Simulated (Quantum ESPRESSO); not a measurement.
# WSi2N4, 2 layers, AA stacking, stepped through the field along the normal, part 3 of 4

What law, if any, do the results for WSi2N4, 2 layers, AA stacking follow against the field along the normal?

Quantum ESPRESSO 7.5; plane-wave DFT, PBE, GBRV ultrasoft pseudopotentials.

So far. Step 2 (Relaxing cell and ions of the reference):  The last row is no step: it is a fresh SCF in the final cell with a new plane-wave basis, +5 meV from the row before.

### Step 5. Bands along a path, 0 V/Å

Bands along a path place the edges.

Input file m0.bands.in:

```
&control
  prefix = 'm0.bands'
  outdir = './out'
  pseudo_dir = './pseudo'
  calculation = 'bands'
  tefield = .true.
  dipfield = .true.
/
&system
  ibrav = 0
  nat = 14
  ntyp = 3
  ecutwfc = 40
  ecutrho = 200
  occupations = 'smearing'
  smearing = 'fd'
  degauss = 0.002
  edir = 3
  emaxpos = 0.97
  eopreg = 0.04
  eamp = 0.0
  nbnd = 48
/
&electrons
  conv_thr = 1e-07
  mixing_beta = 0.4
  electron_maxstep = 120
  mixing_mode = 'local-TF'
/
ATOMIC_SPECIES
  N   14.0070  n_pbe_v1.2.uspp.F.UPF
  Si  28.0850  si_pbe_v1.uspp.F.UPF
  W   183.8400  w_pbe_v1.2.uspp.F.UPF
CELL_PARAMETERS angstrom
  2.89184959800000 0.00000000000000 0.00000000000000
  -1.44592479900000 2.50441521600000 0.00000000000000
  0.00000000000000 0.00000000000000 34.40204416700000
ATOMIC_POSITIONS crystal
  N   0.000000000000 0.000000000000 0.244101310400
  Si  0.333333333300 0.666666666700 0.259250788800
  N   0.333333333300 0.666666666700 0.310183340200
  W   0.000000000000 0.000000000000 0.347007101100
  N   0.333333333300 0.666666666700 0.383827405400
  Si  0.333333333300 0.666666666700 0.434752561600
  N   0.000000000000 0.000000000000 0.449859884400
  N   0.000000000000 0.000000000000 0.550140115600
  Si  0.333333333300 0.666666666700 0.565247438400
  N   0.333333333300 0.666666666700 0.616172594600
  W   0.000000000000 0.000000000000 0.652992898900
  N   0.333333333300 0.666666666700 0.689816659800
  Si  0.333333333300 0.666666666700 0.740749211200
  N   0.000000000000 0.000000000000 0.755898689600
K_POINTS crystal_b
4
  0.0000000000 0.0000000000 0.0000000000 10
  0.5000000000 0.0000000000 0.0000000000 10
  0.3333333333 0.3333333333 0.0000000000 10
  0.0000000000 0.0000000000 0.0000000000 1
```

Run with:

```console
> cp -r out/m0.scf.save out/m0.bands.save
> cp out/m0.scf.xml out/m0.bands.xml
> OMP_NUM_THREADS=1 mpirun -n 4 pw.x -nk 4 -in m0.bands.in > m0.bands.out
```

Log:

```text
[banner, memory and clock lines left out]
Program PWSCF v.7.5 starts

          URL

     Presently no symmetry can be used with electric field

     Atomic positions and unit cell read from directory:
     ./out/m0.bands.save/

     G-vector sticks info

     bravais-lattice index     =            0
     lattice parameter (alat)  =       5.4648  a.u.
     unit-cell volume          =    1681.3684 (a.u.)^3
     number of atoms/cell      =           14
     number of atomic types    =            3
     number of electrons       =        84.00
     number of Kohn-Sham states=           48
     kinetic-energy cutoff     =      40.0000  Ry
     charge density cutoff     =     200.0000  Ry
     Exchange-correlation= SLA  PW   PBE  PBE
                           (   1   4   3   4   0   0   0)

     celldm(1)=   5.464804  celldm(2)=   0.000000  celldm(3)=   0.000000
     celldm(4)=   0.000000  celldm(5)=   0.000000  celldm(6)=   0.000000

     crystal axes: (cart. coord. in units of alat)
               a(1) = (   1.000000   0.000000   0.000000 )
               a(2) = (  -0.500000   0.866025   0.000000 )
               a(3) = (   0.000000   0.000000  11.896208 )

     reciprocal axes: (cart. coord. in units 2 pi/alat)
               b(1) = (  1.000000  0.577350 -0.000000 )
               b(2) = (  0.000000  1.154701  0.000000 )
               b(3) = (  0.000000 -0.000000  0.084060 )

     PseudoPot. # 1 for N  read from file:
     ./pseudo/n_pbe_v1.2.uspp.F.UPF
     Pseudo is Ultrasoft + core correction, Zval =  5.0
     Generated by new atomic code, or converted to UPF format
     Using radial grid of  729 points,  4 beta functions with:
                l(1) =   0
                l(2) =   0
                l(3) =   1
                l(4) =   1
     Q(r) pseudized with  8 coefficients,  rinner =    0.900   0.900   0.900

     PseudoPot. # 2 for Si read from file:
     ./pseudo/si_pbe_v1.uspp.F.UPF
     Pseudo is Ultrasoft + core correction, Zval =  4.0
     Generated by new atomic code, or converted to UPF format
     Using radial grid of  899 points,  6 beta functions with:
                l(1) =   0
                l(2) =   0
                l(3) =   1
                l(4) =   1
                l(5) =   2
                l(6) =   2
     Q(r) pseudized with  8 coefficients,  rinner =    0.900   0.900   0.900
                                                       0.900   0.900

     PseudoPot. # 3 for W  read from file:
     ./pseudo/w_pbe_v1.2.uspp.F.UPF
     Pseudo is Ultrasoft + core correction, Zval = 14.0
     Generated by new atomic code, or converted to UPF format
     Using radial grid of  923 points,  8 beta functions with:
                l(1) =   0
                l(2) =   0
                l(3) =   0
                l(4) =   1
                l(5) =   1
                l(6) =   2
                l(7) =   2
                l(8) =   3
     Q(r) pseudized with  6 coefficients,  rinner =    1.350   1.350   1.350
                                                       1.350   1.350   1.350
                                                       1.350

     atomic species   valence    mass     pseudopotential
     N                 5.00    14.00700     N ( 1.00)
     Si                4.00    28.08500     Si( 1.00)
     W                14.00   183.84000     W ( 1.00)

     No symmetry found

   Cartesian axes

     site n.     atom                  positions (alat units)
         1        N      tau(   1) = (   0.0000000   0.0000000   2.9038799  )
         2        Si     tau(   2) = (  -0.0000000   0.5773503   3.0841013  )
         3        N      tau(   3) = (  -0.0000000   0.5773503   3.6900055  )
         4        W      tau(   4) = (   0.0000000   0.0000000   4.1280686  )
         5        N      tau(   5) = (  -0.0000000   0.5773503   4.5660906  )
         6        Si     tau(   6) = (  -0.0000000   0.5773503   5.1719069  )
         7        N      tau(   7) = (   0.0000000   0.0000000   5.3516267  )
         8        N      tau(   8) = (   0.0000000   0.0000000   6.5445812  )
         9        Si     tau(   9) = (  -0.0000000   0.5773503   6.7243011  )
        10        N      tau(  10) = (  -0.0000000   0.5773503   7.3301173  )
        11        W      tau(  11) = (   0.0000000   0.0000000   7.7681393  )
        12        N      tau(  12) = (  -0.0000000   0.5773503   8.2062024  )
        13        Si     tau(  13) = (  -0.0000000   0.5773503   8.8121067  )
        14        N      tau(  14) = (   0.0000000   0.0000000   8.9923280  )

     number of k points=    31  Fermi-Dirac smearing, width (Ry)=  0.0020
                       cart. coord. in units 2pi/alat
        k(    1) = (   0.0000000   0.0000000   0.0000000), wk =   0.0645161
        k(    2) = (   0.0500000   0.0288675   0.0000000), wk =   0.0645161
        k(    3) = (   0.1000000   0.0577350   0.0000000), wk =   0.0645161
        k(    4) = (   0.1500000   0.0866025   0.0000000), wk =   0.0645161
        k(    5) = (   0.2000000   0.1154701   0.0000000), wk =   0.0645161
        k(    6) = (   0.2500000   0.1443376   0.0000000), wk =   0.0645161
        k(    7) = (   0.3000000   0.1732051   0.0000000), wk =   0.0645161
        k(    8) = (   0.3500000   0.2020726   0.0000000), wk =   0.0645161
        k(    9) = (   0.4000000   0.2309401   0.0000000), wk =   0.0645161
        k(   10) = (   0.4500000   0.2598076   0.0000000), wk =   0.0645161
        k(   11) = (   0.5000000   0.2886751   0.0000000), wk =   0.0645161
        k(   12) = (   0.4833333   0.3175426   0.0000000), wk =   0.0645161
        k(   13) = (   0.4666667   0.3464102   0.0000000), wk =   0.0645161
        k(   14) = (   0.4500000   0.3752777   0.0000000), wk =   0.0645161
        k(   15) = (   0.4333333   0.4041452   0.0000000), wk =   0.0645161
        k(   16) = (   0.4166667   0.4330127   0.0000000), wk =   0.0645161
        k(   17) = (   0.4000000   0.4618802   0.0000000), wk =   0.0645161
        k(   18) = (   0.3833333   0.4907477   0.0000000), wk =   0.0645161
        k(   19) = (   0.3666667   0.5196152   0.0000000), wk =   0.0645161
        k(   20) = (   0.3500000   0.5484828   0.0000000), wk =   0.0645161
        k(   21) = (   0.3333333   0.5773503   0.0000000), wk =   0.0645161
        k(   22) = (   0.3000000   0.5196152   0.0000000), wk =   0.0645161
        k(   23) = (   0.2666667   0.4618802   0.0000000), wk =   0.0645161
        k(   24) = (   0.2333333   0.4041452   0.0000000), wk =   0.0645161
        k(   25) = (   0.2000000   0.3464102   0.0000000), wk =   0.0645161
        k(   26) = (   0.1666667   0.2886751   0.0000000), wk =   0.0645161
        k(   27) = (   0.1333333   0.2309401   0.0000000), wk =   0.0645161
[...]
-5.0076  -4.9831  -4.7733  -4.7484  -2.2572  -2.2470  -2.1614  -2.1500
    -1.7205  -1.7074  -1.1444  -1.1175  -0.9728  -0.9538  -0.1931  -0.1730
     1.0054   1.0571   1.6592   1.6815   2.3950   2.5696   2.8713   3.0242
     4.1576   4.1705   8.1807   8.1910   8.4066   8.5024   8.7220   8.8411

          k = 0.4000 0.4619 0.0000 (  7142 PWs)   bands (ev):

   -69.1825 -69.1824 -33.9323 -33.9321 -33.5475 -33.5474 -33.3386 -33.3385
   -11.1753 -11.1466 -11.1416 -11.1403 -10.1419 -10.1404 -10.0644 -10.0631
    -4.8616  -4.8369  -4.6468  -4.6227  -2.5819  -2.5689  -2.4553  -2.4428
    -1.5876  -1.5728  -1.1575  -1.1313  -1.1191  -1.1078  -0.2191  -0.1940
     0.9455   1.0013   1.3299   1.3437   2.4084   2.5896   3.0080   3.1548
     4.2783   4.2890   7.9917   7.9923   8.4502   8.5271   8.9561   9.0802

          k = 0.3833 0.4907 0.0000 (  7168 PWs)   bands (ev):

   -69.1813 -69.1813 -33.8999 -33.8999 -33.6016 -33.6014 -33.3355 -33.3354
   -11.1018 -11.0722 -11.0681 -11.0674 -10.1435 -10.1424 -10.0427 -10.0418
    -4.7035  -4.6788  -4.5045  -4.4810  -2.9131  -2.8969  -2.7980  -2.7841
    -1.4267  -1.4102  -1.2698  -1.2595  -1.1077  -1.0881  -0.1755  -0.1491
     0.8620   0.9212   0.9976   1.0076   2.4314   2.6151   3.1201   3.2625
     4.4030   4.4112   7.7738   7.7744   8.4372   8.4995   9.1853   9.2988

          k = 0.3667 0.5196 0.0000 (  7150 PWs)   bands (ev):

   -69.1804 -69.1803 -33.8656 -33.8654 -33.6536 -33.6535 -33.3327 -33.3325
   -11.0347 -11.0045 -11.0006 -11.0002 -10.1499 -10.1492 -10.0284 -10.0278
    -4.5467  -4.5224  -4.3546  -4.3315  -3.2194  -3.2004  -3.1123  -3.0975
    -1.3891  -1.3812  -1.3084  -1.2902  -1.0082  -0.9907  -0.0934  -0.0692
     0.6935   0.7027   0.7662   0.8278   2.4565   2.6414   3.2023   3.3415
     4.5182   4.5237   7.5837   7.5843   8.4053   8.4589   9.3902   9.4879

          k = 0.3500 0.5485 0.0000 (  7186 PWs)   bands (ev):

   -69.1797 -69.1796 -33.8338 -33.8336 -33.6980 -33.6979 -33.3309 -33.3306
   -10.9845 -10.9542 -10.9501 -10.9495 -10.1585 -10.1581 -10.0215 -10.0213
    -4.4196  -4.3958  -4.2195  -4.1963  -3.4590  -3.4388  -3.3448  -3.3288
    -1.4658  -1.4589  -1.2436  -1.2254  -0.8994  -0.8817  -0.0054   0.0139
     0.4725   0.4787   0.6707   0.7385   2.4768   2.6624   3.2521   3.3894
     4.6023   4.6058   7.4535   7.4542   8.3785   8.4277   9.5665   9.6462

          k = 0.3333 0.5774 0.0000 (  7188 PWs)   bands (ev):

   -69.1795 -69.1794 -33.8180 -33.8177 -33.7184 -33.7181 -33.3304 -33.3297
   -10.9647 -10.9343 -10.9301 -10.9293 -10.1631 -10.1629 -10.0200 -10.0199
    -4.3696  -4.3460  -4.1584  -4.1349  -3.5577  -3.5376  -3.4325  -3.4160
    -1.4922  -1.4855  -1.2189  -1.2012  -0.8576  -0.8391   0.0384   0.0540
     0.3904   0.3955   0.6249   0.6965   2.4851   2.6709   3.2687   3.4053
     4.6338   4.6364   7.4081   7.4085   8.3684   8.4164   9.6557   9.7236

          k = 0.3000 0.5196 0.0000 (  7168 PWs)   bands (ev):

   -69.1806 -69.1806 -33.8541 -33.8540 -33.6615 -33.6614 -33.3334 -33.3333
   -11.0637 -11.0335 -11.0301 -11.0298 -10.1352 -10.1342 -10.0227 -10.0219
    -4.4675  -4.4436  -4.2719  -4.2491  -3.2742  -3.2545  -3.1702  -3.1551
    -1.3891  -1.3866  -1.3804  -1.3677  -0.8658  -0.8510  -0.1410  -0.1132
     0.6243   0.6342   0.8152   0.8750   2.4437   2.6280   3.2041   3.3438
     4.5152   4.5212   7.5515   7.5546   8.4112   8.4616   9.4413   9.5212

          k = 0.2667 0.4619 0.0000 (  7166 PWs)   bands (ev):

   -69.1845 -69.1844 -33.8780 -33.8779 -33.5725 -33.5723 -33.3440 -33.3439
   -11.3589 -11.3305 -11.3258 -11.3245 -10.0687 -10.0658 -10.0506 -10.0488
    -4.4690  -4.4464  -4.2523  -4.2296  -2.7557  -2.7383  -2.6687  -2.6560
    -1.7433  -1.7194  -1.1043  -1.0942  -0.7625  -0.7508  -0.4524  -0.4139
     1.0117   1.0373   1.1833   1.2338   2.3364   2.5122   3.0239   3.1727
     4.2519   4.2662   7.7614   7.7746   8.5312   8.5816   9.2987   9.3551

          k = 0.2333 0.4041 0.0000 (  7165 PWs)   bands (ev):

   -69.1911 -69.1911 -33.8556 -33.8555 -33.4826 -33.4824 -33.3624 -33.3623
   -11.7886 -11.7647 -11.7495 -11.7431 -10.1566 -10.1526 -10.0075 -10.0040
    -4.2399  -4.2210  -3.9636  -3.9416  -2.1514  -2.1287  -2.1279  -2.1210
    -2.0052  -1.9797  -0.9133  -0.8702  -0.6336  -0.6224  -0.5032  -0.4861
     1.3084   1.3730   1.5753   1.6225   2.2463   2.3952   2.7663   2.9279
     3.9738   3.9961   7.8179   7.8373   8.6894   8.7296   9.2616   9.2854

          k = 0.2000 0.3464 0.0000 (  7217 PWs)   bands (ev):

   -69.2004 -69.2003 -33.7855 -33.7854 -33.3989 -33.3988 -33.3881 -33.3879
   -12.2777 -12.2566 -12.2230 -12.2125 -10.3589 -10.3534  -9.9737  -9.9690
    -3.8479  -3.8353  -3.4330  -3.4126  -2.2065  -2.1654  -1.5568  -1.5464
    -1.4636  -1.4546  -1.0918  -1.0246  -0.4745  -0.4625  -0.0162  -0.0091
     1.4360   1.5670   1.9332   1.9827   2.2030   2.3046   2.4874   2.6615
     3.7868   3.8083   7.7650   7.7855   8.8039   8.8295   9.0709   9.0827

          k = 0.1667 0.2887 0.0000 (  7191 PWs)   bands (ev):

   -69.2114 -69.2113 -33.6739 -33.6737 -33.4183 -33.4181 -33.3250 -33.3249
   -12.7639 -12.7438 -12.6894 -12.6764 -10.6366 -10.6298  -9.9655  -9.9596
    -3.5289  -3.5198  -2.7235  -2.7063  -2.1152  -2.0637  -1.2197  -1.1324
    -1.0811  -1.0759  -0.7744  -0.7646  -0.2015  -0.1887   0.5654   0.5702
     1.4071   1.6020   2.0693   2.1454   2.2130   2.2717   2.2726   2.4399
     3.8030   3.8139   7.7056   7.7318   8.7012   8.7193   8.7755   8.8039

          k = 0.1333 0.2309 0.0000 (  7205 PWs)   bands (ev):

   -69.2230 -69.2229 -33.5367 -33.5366 -33.4505 -33.4503 -33.2636 -33.2635
   -13.2038 -13.1842 -13.1096 -13.0950 -10.9479 -10.9401  -9.9759  -9.9688
    -3.5596  -3.5414  -1.9414  -1.9277  -1.5996  -1.5468  -1.2102  -1.1016
    -0.6335  -0.6303  -0.1340  -0.1244   0.1759   0.1874   1.1533   1.1564
     1.2661   1.4994   1.8236   1.8755   2.0528   2.2229   2.4643   2.5392
     4.0460   4.0478   7.6964   7.7352   8.3290   8.3559   8.6203   8.6672

          k = 0.1000 0.1732 0.0000 (  7265 PWs)   bands (ev):

   -69.2340 -69.2340 -33.4805 -33.4804 -33.3949 -33.3948 -33.2161 -33.2160
   -13.5692 -13.5498 -13.4575 -13.4417 -11.2481 -11.2395  -9.9967  -9.9884
    -3.8032  -3.7765  -1.4904  -1.4141  -0.8512  -0.7863  -0.7455  -0.6889
    -0.1385  -0.1355   0.3842   0.3937   0.5344   0.5431   1.0807   1.3337
     1.5000   1.5435   1.6992   1.7014   1.9888   2.1544   2.5956   2.6810
     4.4029   4.4070   7.7076   7.7692   8.0942   8.1117   8.4711   8.5308

          k = 0.0667 0.1155 0.0000 (  7291 PWs)   bands (ev):

   -69.2430 -69.2430 -33.5051 -33.5050 -33.2706 -33.2705 -33.1822 -33.1820
   -13.8419 -13.8227 -13.7160 -13.6995 -11.4963 -11.4872 -10.0195 -10.0102
    -4.0653  -4.0341  -1.4061  -1.2742  -0.0925  -0.0302   0.0477   0.0797
     0.3963   0.4009   0.7386   0.7497   0.7789   0.7823   0.9108   1.1828
     1.2355   1.2589   2.0422   2.1356   2.1362   2.1988   2.6324   2.7337
     4.7149   4.7353   7.7339   7.8022   8.0321   8.0349   8.4317   8.4902

          k = 0.0333 0.0577 0.0000 (  7307 PWs)   bands (ev):

   -69.2490 -69.2489 -33.5212 -33.5210 -33.1855 -33.1854 -33.1620 -33.1619
   -14.0100 -13.9909 -13.8749 -13.8579 -11.6598 -11.6504 -10.0367 -10.0268
    -4.2521  -4.2190  -1.3770  -1.2182   0.4336   0.5215   0.7159   0.7403
     0.7541   0.7602   0.7924   0.9433   0.9508   0.9571   0.9648   1.0601
     1.1510   1.1554   2.1751   2.3315   2.3940   2.3946   2.5654   2.6765
     4.8680   4.9126   7.8838   7.9200   8.0320   8.0323   8.5407   8.5799

          k = 0.0000 0.0000 0.0000 (  7283 PWs)   bands (ev):

   -69.2510 -69.2509 -33.5264 -33.5264 -33.1552 -33.1552 -33.1550 -33.1550
   -14.0668 -14.0478 -13.9284 -13.9113 -11.7169 -11.7074 -10.0431 -10.0330
    -4.3189  -4.2852  -1.3687  -1.2010   0.6036   0.7574   0.7574   0.7593
     0.7593   0.9516   1.0070   1.0070   1.0148   1.0148   1.1551   1.1551
     1.1601   1.1601   2.2776   2.4734   2.4734   2.4738   2.4738   2.5553
     4.8957   4.9525   8.0336   8.0336   8.0340   8.0340   8.6968   8.6969

     XML data file, pseudopotentials, collected wavefunctions

                                        0.00s GPU  (     416 calls)
[key lines of the parts left out:]
Dipole field          0.0000 Ry au,
```

The job ended after 77 s (4 MPI ranks of Arm Neoverse V1, shared host; peak memory 0.52 GiB).

This step gave:

| Quantity | Value |
| --- | --- |
| gap by band count | 2.327 eV |

Band numbers count within the set of bands kept for display. Electronic bands along the path, in eV, zero at the highest filled level of the SCF mesh; v1 is the highest filled band, c1 the lowest empty one:

| point | v4 | v3 | v2 | v1 | c1 | c2 | c3 | c4 |
| --- | --- | --- | --- | --- | --- | --- | --- | --- |
| Γ | -2.48 | -2.40 | -0.06 | 0.00 | 3.08 | 3.08 | 3.08 | 3.08 |
| halfway | -2.61 | -2.44 | -1.02 | -1.01 | 2.80 | 2.87 | 3.27 | 3.27 |
| M | -2.07 | -2.07 | -1.18 | -1.16 | 2.33 | 2.45 | 2.67 | 2.78 |
| halfway | -2.08 | -1.93 | -0.80 | -0.78 | 3.23 | 3.24 | 3.45 | 3.55 |
| K | -1.68 | -1.55 | -0.32 | -0.32 | 2.46 | 2.46 | 3.42 | 3.46 |
| halfway | -2.68 | -2.51 | -1.15 | -1.14 | 2.75 | 2.78 | 3.75 | 3.77 |
| Γ | -2.48 | -2.40 | -0.06 | 0.00 | 3.08 | 3.08 | 3.08 | 3.08 |

Along this path the valence top lies at Γ and the conduction bottom at M.

(Continued in part 4 of 4.)

[Logs are printed without paths, hosts, clocks, repeated set-up lines and the standing remarks that a program may print on its own settings, such as how far it seeks lower states.]

[Hosts, paths, dates, database ids (printed as entryN), source tags and the programs' standing remarks are cut or masked in the printed files.]

[Maps of the electrostatic potential energy from the unnamed code leave out the sawtooth potential of an applied field or a dipole correction, so their vacuum need not be flat; planar profiles and work functions include it.]
